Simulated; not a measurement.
# Au(111) / 5.0 Å vacuum / Au(111): how fine must the k-mesh be?, part 2 of 2

Aim: the cost and the error of coarse meshes across the current in Au(111) / 5.0 Å vacuum / Au(111).

unnamed code; plane-wave DFT, PBE, PAW files; density and current solved under bias between two reservoirs (Landauer), atoms on ideal sites.

So far. Step 4 (Transmission mesh of span 50 Å): The biased cycles converged, and the potential of a lead differs from one period to the next by at most 48 meV, within some hundredths of an eV as wanted.

## (5) Transmission mesh of span 90 Å

This rung takes 12×12 points for the density and 38×38 for the transmission; the ladder names a rung by the width, 90 Å, that the transmission's count times the spacing of lattice rows has to reach.

The input, input.yaml:

```yaml
crystal:
  lattice:
    - [2.8837582304, 0.0, 0.0]
    - [-1.4418791152, 2.4974078859, 0.0]
    - [0.0, 0.0, 66.0915747065]
  atoms:
    - { symbol: Au, position: [0.0, 0.0, 0.1059136513] }
    - { symbol: Au, position: [0.3333333333, 0.6666666667, 0.1415396558] }
    - { symbol: Au, position: [0.6666666667, 0.3333333333, 0.1771656603] }
    - { symbol: Au, position: [0.0, 0.0, 0.2127916647] }
    - { symbol: Au, position: [0.3333333333, 0.6666666667, 0.2484176692] }
    - { symbol: Au, position: [0.6666666667, 0.3333333333, 0.2840436736] }
    - { symbol: Au, position: [0.0, 0.0, 0.3196696781] }
    - { symbol: Au, position: [0.3333333333, 0.6666666667, 0.3552956826] }
    - { symbol: Au, position: [0.6666666667, 0.3333333333, 0.390921687] }
    - { symbol: Au, position: [0.0, 0.0, 0.4265476915] }
    - { symbol: Au, position: [0.3333333333, 0.6666666667, 0.4621736959] }
    - { symbol: Au, position: [0.0, 0.0, 0.5378263041] }
    - { symbol: Au, position: [0.3333333333, 0.6666666667, 0.5734523085] }
    - { symbol: Au, position: [0.6666666667, 0.3333333333, 0.609078313] }
    - { symbol: Au, position: [0.0, 0.0, 0.6447043174] }
    - { symbol: Au, position: [0.3333333333, 0.6666666667, 0.6803303219] }
    - { symbol: Au, position: [0.6666666667, 0.3333333333, 0.7159563264] }
    - { symbol: Au, position: [0.0, 0.0, 0.7515823308] }
    - { symbol: Au, position: [0.3333333333, 0.6666666667, 0.7872083353] }
    - { symbol: Au, position: [0.6666666667, 0.3333333333, 0.8228343397] }
    - { symbol: Au, position: [0.0, 0.0, 0.8584603442] }
    - { symbol: Au, position: [0.3333333333, 0.6666666667, 0.8940863487] }
kpoints:
  mp_grid: { grid: [12, 12, 1] }
hamiltonian:
  xc: pbe
scf:
  occupations: { method: fermi_dirac, width: 0.1 }
  max_iter: 80
output:
  current_voltage:
    leads: [[4, 5], [15, 16]]
    bias: [0.5]
    kmesh: [38, 38]
    de: 0.036
    electrode_ends: [10, 11]
  write_potential: true
  write_density: true
  volumetric_format: npy
```

The run is started by

```
> dft run input.yaml --threads 4 --pin off --max-ram 15360MiB --backend cpu --events-out ev --progress --plain --runs-dir out
```

Numbers of over 12 decimals in the logs are rounded to 6 here.

Log:

```text
[...]
Crystal: 22 atoms, lattice volume = 475.986 Å³
Basis set: ecut = 420 eV, 9293 PW (Γ)
Bands: 251, of which v1, the nominal top of the filled ones, is band 209 counted from 1 (208 counted from 0)
Symmetry: 12 space group operations
[...]
k-points: 19 of 144
[...]
SCF iter   1: F=—  HF=-289283.584890 eV  |F-HF|=—  |Δ(HF+E_count)|=         —  Δρ=4.04e-3  dr2=6.03e0  ethr=1.77e-3  ⟨swp⟩=6.0  Hψ=17483  notcnv=0  defer=338
[...]
SCF iter   8: F=-289283.491025 eV  HF=-289283.491025 eV  |F-HF|=4.70e-8  |Δ(HF+E_count)|=   4.07e-8  Δρ=2.82e-6  dr2=8.02e-8  ethr=2.39e-11  ⟨swp⟩=15.1  Hψ=21889  notcnv=0
SCF 1 converged in 8 iterations: F = -289283.491025 eV  dr2 = 8.02e-8
[...]
bias +0 V, iteration  1: dr2 7.19e-2 eV, mean Fermi level 15.1736 eV
bias +0 V, iteration  2: dr2 9.85e-4 eV, mean Fermi level 15.1695 eV
bias +0 V, iteration  3: dr2 6.21e-4 eV, mean Fermi level 15.1716 eV
bias +0 V, iteration  4: dr2 1.73e-5 eV, mean Fermi level 15.1711 eV
bias +0 V, iteration  5: dr2 1.13e-6 eV, mean Fermi level 15.1712 eV
bias +0 V, iteration  6: dr2 5.06e-8 eV, mean Fermi level 15.1713 eV
bias +0.5 V, iteration  1: dr2 8.43e1 eV, mean Fermi level 15.1790 eV
bias +0.5 V, iteration  2: dr2 1.54e1 eV, mean Fermi level 15.1661 eV
bias +0.5 V, iteration  3: dr2 2.23e-2 eV, mean Fermi level 15.1717 eV
bias +0.5 V, iteration  4: dr2 9.88e-4 eV, mean Fermi level 15.1718 eV
bias +0.5 V, iteration  5: dr2 5.63e-5 eV, mean Fermi level 15.1712 eV
bias +0.5 V, iteration  6: dr2 2.23e-5 eV, mean Fermi level 15.1715 eV
bias +0.5 V, iteration  7: dr2 1.48e-6 eV, mean Fermi level 15.1714 eV
bias +0.5 V, iteration  8: dr2 7.12e-7 eV, mean Fermi level 15.1714 eV
bias +0.5 V, iteration  9: dr2 4.42e-8 eV, mean Fermi level 15.1714 eV
transmission: 462 of 4620 steps passed
transmission: 924 of 4620 steps passed
[...]
transmission: 5180 of 5180 steps passed
[...]
SCF converged after 8 iterations
Free energy (F): -289283.491025 eV
[...]
Internal energy: -289283.217035 eV  (E = F + TS)
E sigma→0 (E₀):  -289283.354030 eV
Entropy (-TS):   -0.273990 eV (-12.454 meV/atom)
Fermi energy:    15.165501 eV
[...]
--- Band table (eV; the first three rows and the last of 19) ---
  k-point 0: bands = [... 205 lower, 12.9698, 12.9699, 12.9699, 13.1187, 13.1187, 13.1188, 13.1188, 13.1782, ... 38 higher]
  k-point 1: bands = [... 205 lower, 12.8233, 12.9789, 12.9791, 13.0942, 13.1294, 13.1295, 13.1401, 13.1916, ... 38 higher]
  k-point 2: bands = [... 205 lower, 12.9993, 13.1554, 13.1556, 13.2018, 13.2251, 13.2252, 13.2411, 13.7780, ... 38 higher]
  k-point 18: bands = [... 205 lower, 17.9139, 17.9177, 17.9177, 17.9575, 17.9588, 18.2426, 18.2426, 18.2521, ... 38 higher]
--- Current–voltage curve ---
[...]
electrodes : end at 30.55 and 35.55 Å
  density    : 267 bands, filled at a thermal energy of 1.000e-1 eV; current at 300 K
[...]
At 0 V the conductance is 2.2629e-6 S, 3.1420e13 S/m².
```

Wall time 6 min (4 threads of AMD EPYC 7R13 (Zen 3), shared host); peak memory 4.4 GiB.

This step gave:

```yaml
free_energy: -289283.4910 eV
energy_at_zero_smearing: -289283.3540 eV
fermi_energy: 15.17 eV
conductance_at_0_v: 3.14e13 S/m²
conductance_at_0_v_per_cell: 0.02921 G₀
current_at_0p5_v: 1.05e-6 A
voltage_drop_at_0p5_v: 0.4819 V
i_v_at_the_lowest_positive_bias_per_cell: 0.02722 G₀
```

Cell area 7.202 Å². Table of current through one cell, I by bias:

| bias (V) | current through one cell, I (μA) |
| --- | --- |
| 0.000 | 0 |
| 0.500 | 1.05 |

Curves for up to five of the biases; the window between the two Fermi levels is ±V/2. Transmission per spin, zone mean against energy, zero at the mean Fermi level; read off at these points:

```csv
energy (eV),0 V,0.5 V
-0.540,-,0.0224
-0.504,-,0.0228
-0.468,-,0.0230
-0.432,-,0.0229
-0.396,-,0.0233
-0.360,-,0.0237
-0.324,-,0.0241
-0.288,0.0261,0.0244
-0.252,0.0264,0.0247
-0.216,0.0265,0.0252
-0.180,0.0268,0.0257
-0.144,0.0273,0.0262
-0.108,0.0278,0.0266
-0.072,0.0282,0.0268
-0.036,0.0285,0.0269
0.000,0.0292,0.0267
0.036,0.0298,0.0270
0.072,0.0304,0.0276
0.108,0.0309,0.0281
0.144,0.0313,0.0287
0.180,0.0313,0.0291
0.216,0.0315,0.0293
0.252,0.0314,0.0300
0.288,0.0322,0.0305
0.324,-,0.0310
0.360,-,0.0310
0.396,-,0.0308
0.432,-,0.0314
0.468,-,0.0314
0.504,-,0.0312
0.540,-,0.0319
```

Table of open channels of the leads at 0 V, zone mean by energy, zero at the Fermi level:

| energy (eV) | channels left | channels right |
| --- | --- | --- |
| -0.288 | 0.779 | 0.779 |
| -0.252 | 0.787 | 0.787 |
| -0.216 | 0.787 | 0.787 |
| -0.180 | 0.779 | 0.779 |
| -0.144 | 0.779 | 0.779 |
| -0.108 | 0.779 | 0.779 |
| -0.072 | 0.779 | 0.779 |
| -0.036 | 0.783 | 0.783 |
| 0.000 | 0.783 | 0.783 |
| 0.036 | 0.783 | 0.783 |
| 0.072 | 0.792 | 0.792 |
| 0.108 | 0.812 | 0.812 |
| 0.144 | 0.829 | 0.829 |
| 0.180 | 0.825 | 0.825 |
| 0.216 | 0.829 | 0.829 |
| 0.252 | 0.821 | 0.821 |
| 0.288 | 0.821 | 0.821 |

Table of Hartree potential energy less that at 0 V, planar mean, 0.5 V by z:

z (Å), Hartree potential energy less that at 0 V, planar mean, 0.5 V (eV) and a bar from the least value:
```
      0.0     -0.007 ###############
      2.5      0.110 ######################
      5.0      0.222 ############################
      7.5      0.250 ##############################
     10.0      0.250 ##############################
     12.5      0.249 ##############################
     15.0      0.248 ##############################
     17.5      0.246 ##############################
     20.0      0.242 ##############################
     22.5      0.241 #############################
     25.0      0.240 #############################
     27.5      0.240 #############################
     30.0      0.230 #############################
     32.5      0.098 #####################
     35.0     -0.219 ##
     37.5     -0.236 #
     40.0     -0.241 #
     42.5     -0.241 #
     45.0     -0.243 #
     47.5     -0.245 
     50.0     -0.247 
     52.5     -0.250 
     55.0     -0.250 
     57.5     -0.250 
     60.0     -0.251 
     62.5     -0.173 #####
     65.0     -0.058 ############
```

The conductance at 0 V is 3.1e13 S/m², 4.6 % under the 3.3e13 S/m² of the last finished run.

## (6) Current against the setting

This step: plane-wave DFT, PBE, PAW files; density and current solved under bias between two reservoirs (Landauer), atoms on ideal sites; current against the mesh across the current.

The current at 0.5 V by span of the transmission's mesh:

| span of the transmission's mesh (Å) | current at 0.5 V (μA) |
| --- | --- |
| 12.0 | 0.819 |
| 25.0 | 0.992 |
| 50.0 | 1.09 |
| 90.0 | 1.05 |

Table of conductance at 0 V by span of the transmission's mesh:

| span of the transmission's mesh (Å) | conductance at 0 V (S/m²) |
| --- | --- |
| 12.0 | 2.3e13 |
| 25.0 | 3.3e13 |
| 50.0 | 3.3e13 |
| 90.0 | 3.1e13 |

## (7) Summary of results

- current at 0.5 V, least span asked of the mesh across the current 50 Å: 1.094 µA
- current at 0.5 V, least span asked of the mesh across the current 90 Å: 1.055 µA

In words: Over the ladder the current at 0.5 V spans 34 %. Against the dearest finished run (6 min), the cheapest (79 s) is 22 % off in the current and the next-dearest (2.7 min) 3.8 %. The dearest run is a reference, not a converged limit. Both meshes change along the ladder, but the two middle rungs share the density's mesh: between them the current moves by 10 %, the effect of the transmission's mesh alone. On every other k-point the current of the dearest run differs by up to 0.54 % (at 0.5 V), a sign, though no proof, that the mesh serves. The drop across the junction at 0.5 V runs from 0.477 to 0.487 V, and the leads' misfit from 48 to 117 meV. Spin-orbit coupling is left out, which matters for Au.

[Logs are printed without paths, hosts, clocks, repeated set-up lines and the standing remarks that a program may print on its own settings, such as how far it seeks lower states.]

[Hosts, paths, dates, database ids (printed as entryN), source tags and the programs' standing remarks are cut or masked in the printed files.]
